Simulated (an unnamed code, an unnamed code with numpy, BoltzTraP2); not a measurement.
# CsCuI2 (invented, alpha-NaFeO2 type): Seebeck coefficient, 600 K against p-type doping, fitted and tested on a withheld row

System: CsCuI2 (invented, alpha-NaFeO2 type), 1 Cs, 1 Cu and 2 I in the cell, space group R-3m. Cell as run: a = 8.646, b = 8.646, c = 8.646 Å, angles 29.2, 29.2, 29.2°, 4 atoms. From the study “Carriers in CsCuI2 (invented, alpha-NaFeO2 type)”.

Method: DFT PBEsol, scalar-relativistic, plane waves, PAW (unnamed code). Settings shared by all rows: cutoff 420 eV. Semilocal functionals usually give gaps that are too small, and light masses that are too light along with them. Spin–orbit coupling is left out, which can shift and split bands of the heavier elements. The structure was built on a prototype and is not known to exist; its stability against other structures was not tested.

Boltzmann transport in rigid bands with a constant relaxation time, without phonon drag. Mean of the diagonal.

The table, with one value held back:

```
p-type doping (cm⁻³)  Seebeck coefficient, 600 K (μV/K)
            1.000e17                             1006.1
            1.000e18                                  ?
            3.000e18                              713.3
            1.000e19                              609.6
            3.000e19                              515.0
            1.000e20                              411.6
            3.000e20                              317.9
            1.000e21                              217.2
```

Q: What Seebeck coefficient, 600 K should the row at p-type doping = 1.000e18 cm⁻³ hold? Fit a suitable law to the other rows.

**Law.** For a non-degenerate semiconductor the Seebeck coefficient moves by (k/e) ln 10 = 198 μV/K for each decade of carriers, a straight line in log10 n. Only rows with |S| over 200 μV/K (a picked bound, near the onset of degeneracy) and past any maximum of |S| are used. In symbols, S = c0 + c1 log10 n, with Seebeck coefficient, 600 K in μV/K.

**Fit.** Least squares on 7 rows: the means are 19.3473 for log10 n and 541.529 for the value; the sums about the means are Sxx = 10.8383 and Sxy = -2140.52. So c1 = Sxy/Sxx = -197.495 and c0 = 541.529 − c1 × 19.3473 = 4362.52.

```
p-type doping (cm⁻³)  log10 n  computed      fit  computed − fit
            1.000e17       17    1006.1  1005.11            0.99
            3.000e18   18.477     713.3   713.40           -0.10
            1.000e19       19     609.6   610.12           -0.52
            3.000e19   19.477     515.0   515.91           -0.91
            1.000e20       20     411.6   412.62           -1.02
            3.000e20   20.477     317.9   318.41           -0.51
            1.000e21       21     217.2   215.12            2.07
```

The slope is -197 μV/K a decade, 100 % of the non-degenerate 198.

**Prediction.** At p-type doping = 1.000e18 cm⁻³, log10 n = 18, so the law predicts 807.61 μV/K. The computed value is 808.0 μV/K, 0.39 above the prediction (under 0.1 % of it). The row lies between fitted rows, so this is an interpolation. The miss is smaller than the rms residual of the fit, 1.05.

Wall times in the study that this comes from, which may hold more runs than are used here (unnamed code, PBEsol, CsCuI2, 4 atoms, cutoff 420 eV), all on 2 threads of Intel Xeon 6975P-C (Granite Rapids), shared host:

| run | k-mesh | dense mesh | runs | wall time |
| --- | --- | --- | --- | --- |
| SCF | 6×6×6 | – | 1 | 3.2 s |
| cell relaxation | 6×6×6 | – | 1 | 30 s |
| cell relaxation | 9×9×9 | – | 2 | 17 to 42 s each |
| SCF, dense-mesh levels and bands, from a saved state | 9×9×9 | 18×18×18 | 1 | 35 s |
| SCF and states at listed k-points, from a saved state | 9×9×9 | – | 1 | 17 s |

[Launcher and loader lines and one remark on files are left out of these logs.]

[Logs are printed without paths, hosts, clocks, repeated set-up lines and the standing remarks that a program may print on its own settings, such as how far it seeks lower states.]

[Hosts, paths, dates, database ids (printed as entryN), source tags and the programs' standing remarks are cut or masked in the printed files.]
